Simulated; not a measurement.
# Fowler–Nordheim slope, current and apparent tunnelling mass of hypothetical ZnCdF₄ along the (001) normal

A Fowler–Nordheim plot is often used to obtain a tunnelling mass for an insulating film. The fit assumes a parabolic band throughout the barrier, whereas the states in a gap belong to a branch that bends towards the valence band. We work out what this does to the slope, the current and the fitted mass in ZnCdF₄. This is a hypothetical compound (space group Cmmm) in which Cd replaces half of the Zn in rutile-type ZnF₂. Its structure was relaxed, but its stability was not tested.

## From the triangular barrier to the current

Let the conduction edge at the contact lie $\Phi$ above the Fermi level. In a uniform field $F$, an electron at the Fermi level is at depth $\varepsilon=\Phi-eFz$ below the edge, and the barrier ends at $w=\Phi/eF$. The WKB transmission is

$$T=\exp\left(-2\int_0^w\kappa\,dz\right)=\exp\left(-\frac{2}{eF}\int_0^\Phi\kappa(\varepsilon)\,d\varepsilon\right).$$

The integral over depth does not contain $F$, so the exponent is $-B/F$ for any shape of $\kappa(\varepsilon)$. A straight plot is therefore no evidence for a parabolic band. The parabolic approximation, $\kappa=\sqrt{2m_c\varepsilon}/\hbar$, gives

$$B=\frac{4\sqrt{2m_c}\,\Phi^{3/2}}{3\hbar e}.$$

For the current we take a free-electron metal at zero temperature and let $T$ depend only on the energy of motion along the normal. With $u$ the depth of that energy below the Fermi level,

$$J=\frac{4\pi e m_0}{h^3}\int_0^\infty u\,T(u)\,du,\qquad T(u)\approx T(0)\,e^{-u/d},\qquad d=\frac{eF}{2\kappa(\Phi)}.$$

The integral is $d^2T(0)$. Inserting the parabolic $\kappa(\Phi)$ gives

$$J=AF^2e^{-B/F},\qquad A=\frac{e^3}{8\pi h\Phi}\frac{m_0}{m_c}.$$

A plot of $\ln(J/F^2)$ against $1/F$ thus has slope $-B$.

## The parabolic estimate

The barrier and the field are chosen conditions; the band quantities are computed in the local density approximation (LDA).

| quantity | symbol | value | unit | origin |
| --- | --- | --- | --- | --- |
| gap between the two band edges, from the levels of the ground-state run; both lie at this parallel wavevector | $E_g$ | 2.832 | eV | computed [1] |
| energy above the conduction edge of a propagating state of the lightest conduction band | $\delta_c$ | 0.1282 | eV | computed [1] |
| its wavevector along the normal, counted from the extremum at the zone centre | $k_c$ | 0.1175 | 1/Å | computed [1] |
| barrier: conduction edge above the injecting Fermi level | $\Phi$ | 0.9518 | eV | chosen condition |
| field in the film | $F$ | 2.3 | MV/cm | chosen condition |
| smallest decay constant among the other parallel wavevectors computed, at (0.5, 0), 0.95 eV under this conduction edge | $\kappa_{other}$ | 0.517 | 1/Å | computed [1] |
| decay constant of the branch treated, same energy | $\kappa_{this}$ | 0.291 | 1/Å | computed [1] |

[1] Computed: unnamed code, LDA DFT, plane waves, PAW files; complex bands by layer matching along the plane's normal.

Constants: $\hbar^2/2m_0$ = 3.81 eV Å²; $e$ = 1.6022×10⁻¹⁹ C; $h$ = 6.6261×10⁻³⁴ J s.

The mass follows from a propagating state slightly above the edge. The bracket removes the non-parabolicity of a two-band model:

$$m_c=\frac{(\hbar^2/2m_0)k_c^2}{\delta_c(1+\delta_c/E_g)}=\frac{3.81\times0.1175^2}{0.1282\,(1+0.1282/2.832)}=0.3925\ m_0.$$

With $m_c$ in units of $m_0$, $\sqrt{2m_c}/\hbar$ becomes $\sqrt{m_c/(\hbar^2/2m_0)}$. Since 1 V/Å is 100 MV/cm,

$$B=\frac43\sqrt{\frac{0.3925}{3.81}}\times0.9518^{3/2}\times100=39.74\ \text{MV/cm}.$$

The width of the triangle is

$$w=\frac{0.9518}{2.3}\times100=41.4\ \text{Å}.$$

The film must be thicker than this; otherwise the electrons tunnel directly through a trapezoid.

With $\Phi$ in volts, one factor of $e$ cancels in the prefactor:

$$A=\frac{(1.6022\times10^{-19})^2}{8\pi\,(6.6261\times10^{-34})\times0.9518\times0.3925}=4.126\times10^{-6}\ \text{A/V}^2.$$

With the field in V/cm, the current density is

$$J=4.126\times10^{-6}\,(2.3\times10^6)^2\,e^{-39.74/2.3}=0.684\ \text{A/cm}^2.$$

## The slope from the computed branch

The fuller calculation replaces the parabola by the evanescent branch computed at zero parallel momentum.

The computed evanescent branch under the conduction edge (computed: unnamed code, LDA DFT, plane waves, PAW files; complex bands by layer matching along the plane's normal):

| depth below the edge (eV) | κ (1/Å) |
| --- | --- |
| 0.1120 | 0.1071 |
| 0.2320 | 0.1529 |
| 0.3520 | 0.1866 |
| 0.4720 | 0.2139 |
| 0.5920 | 0.2372 |
| 0.7120 | 0.2574 |
| 0.8320 | 0.2754 |
| 0.9518 | 0.2915 |

Its area is found by trapezoids between the tabulated points. Between the edge and the first point $\kappa$ rises as a square root, so that piece contributes $\tfrac23\times0.1071\times0.1120$. The total is $I_{\rm ref}=0.1907$ eV/Å, and

$$B_{\rm ref}=\frac{2I_{\rm ref}}{e}=2\times0.1907\times100=38.14\ \text{MV/cm}.$$

With the same prefactor, this slope gives

$$J_{\rm ref}=4.126\times10^{-6}\,(2.3\times10^6)^2\,e^{-38.14/2.3}=1.37\ \text{A/cm}^2.$$

Because $B\propto\sqrt m$ at fixed $\Phi$, a parabolic fit would return

$$m_{\rm app}=0.3925\left(\frac{38.14}{39.74}\right)^2=0.362\ m_0.$$

| step | symbol | value | unit |
| --- | --- | --- | --- |
| conduction mass at the edge | $m_c$ | 0.3925 | m₀ |
| slope of the Fowler-Nordheim plot, with 1 V/Å = 100 MV/cm | $B$ | 39.74 | MV/cm |
| width of the triangle | $w$ | 41.4 | Å |
| prefactor, with Φ in volts | $A$ | 4.126×10⁻⁶ | A/V² |
| current density, field in V/cm | $J$ | 0.684 | A/cm² |
| area under the computed branch | $I_{ref}$ | 0.1907 | eV/Å |
| slope from the computed branch | $B_{ref}$ | 38.14 | MV/cm |
| mass that a parabolic fit of that slope would return | $m_{app}$ | 0.362 | m₀ |

| quantity | model | reference value | unit | model less reference |
| --- | --- | --- | --- | --- |
| Fowler-Nordheim slope; reference: WKB over the computed branch | 39.74 | 38.14 (a) | MV/cm | +1.6 (+4.2 %) |
| current density; reference: the same prefactor with the slope of the computed branch | 0.684 | 1.37 (a) | A/cm² | −0.686 (−50 %) |

(a) Full calculation, as in [1].

## What the difference means

The parabola overestimates the slope by about 4 %. The exponent changes by only about 0.7, but this halves the current. Both sides use the same LDA bands and prefactor, so the comparison tests the parabolic continuation, not the absolute current.

The table of the evanescent branch shows the cause. From its first to its last row $\kappa$ grows by a factor of 2.7, while the square root of the depth grows by 2.9. An error of a few meV in the edge position could not remove this difference, although it could change $m_c$ by a few per cent and $B$ by half as much. The compound was retained because its real and evanescent branches join smoothly, which favours agreement near the edge.

The bending is weaker than the two-band model predicts. Continuing that model below the edge gives $\kappa^2\propto\varepsilon(1-\varepsilon/E_g)$. To first order, integrating $\kappa$ lowers $B$ by the fraction $3\Phi/(10E_g)$, about 10 %, more than twice the computed reduction. The propagating states higher in the same band show that the bracket in $m_c$ overcorrects as well, by about a factor of two. Halving its correction would raise the mass by about 2 % and $B$ by 1 %, so a small part of the parabolic error is hidden. In the full calculation the decay constant also goes on growing below midgap, where the two-band model would have it fall.

The zone centre is the right place to evaluate the exponent. At about the full barrier depth its decay constant is 0.291 Å⁻¹, against 0.517 Å⁻¹ for the slowest branch at (0.5, 0), the other parallel wavevector examined.

## Limits on the current and the fitted mass

The prefactor is uncertain by a factor of a few, since it assumes an emitter that matches the branch in symmetry and parallel momentum. The reference prefactor is also not fully consistent: $A\propto1/\kappa(\Phi)^2$, and using the computed $\kappa(\Phi)$ would raise the reference current by roughly another 15 %. At room temperature the thermal tail raises the current too, because $d$ is only about 0.04 eV, not far above the thermal energy.

Image-force lowering can matter much more. Adding the image energy $-e^2/(16\pi\epsilon z)$ to $-eFz$ lowers the barrier top by $\sqrt{e^3F/(4\pi\epsilon)}$. For a relative permittivity of about 2, a rough value for a fluoride at optical frequencies, this is about 0.4 eV. Even 0.1 eV taken off the whole barrier would reduce the exponent by about 15 % and raise the current more than tenfold.

The barrier also controls the mass obtained from an experiment, since $m\propto B^2/\Phi^3$. An error of only 0.03 eV in $\Phi$ changes the fitted mass by about 9 %, about as much as the band bending does. With a real electrode, $\Phi$ must come from the band offset.

For this chosen barrier, the computed branch gives a slope of 38.1 MV/cm and a fitted mass of 0.36 $m_0$. The current is of order 1 A/cm² within the ideal triangular model, and should not be read as a device prediction.

## The next calculation

The next step is a quasiparticle calculation of the same complex branch. Its wider gap should make the edge mass heavier, raising $B$ and lowering $J$ at fixed $\Phi$. It should also weaken the bending, bringing the fitted mass closer to the edge mass. For the current, an image-corrected barrier should then be included; it would raise $J$ strongly but lower the slope only slightly, because the barrier lowering itself grows with the field.

Measured cost of this study's runs, whether or not they are used above (LDA, ZnCdF4, 6 atoms, cutoff 420 eV), all on 2 threads of Intel Xeon Platinum 8488C (Sapphire Rapids), shared host:

| run | k-mesh | wall time |
| --- | --- | --- |
| cell relaxation | 4×4×6 | 11 s |
| SCF and bands | 6×6×8 | 7.8 s |
| SCF and transmission | 6×6×8 | 14 s |
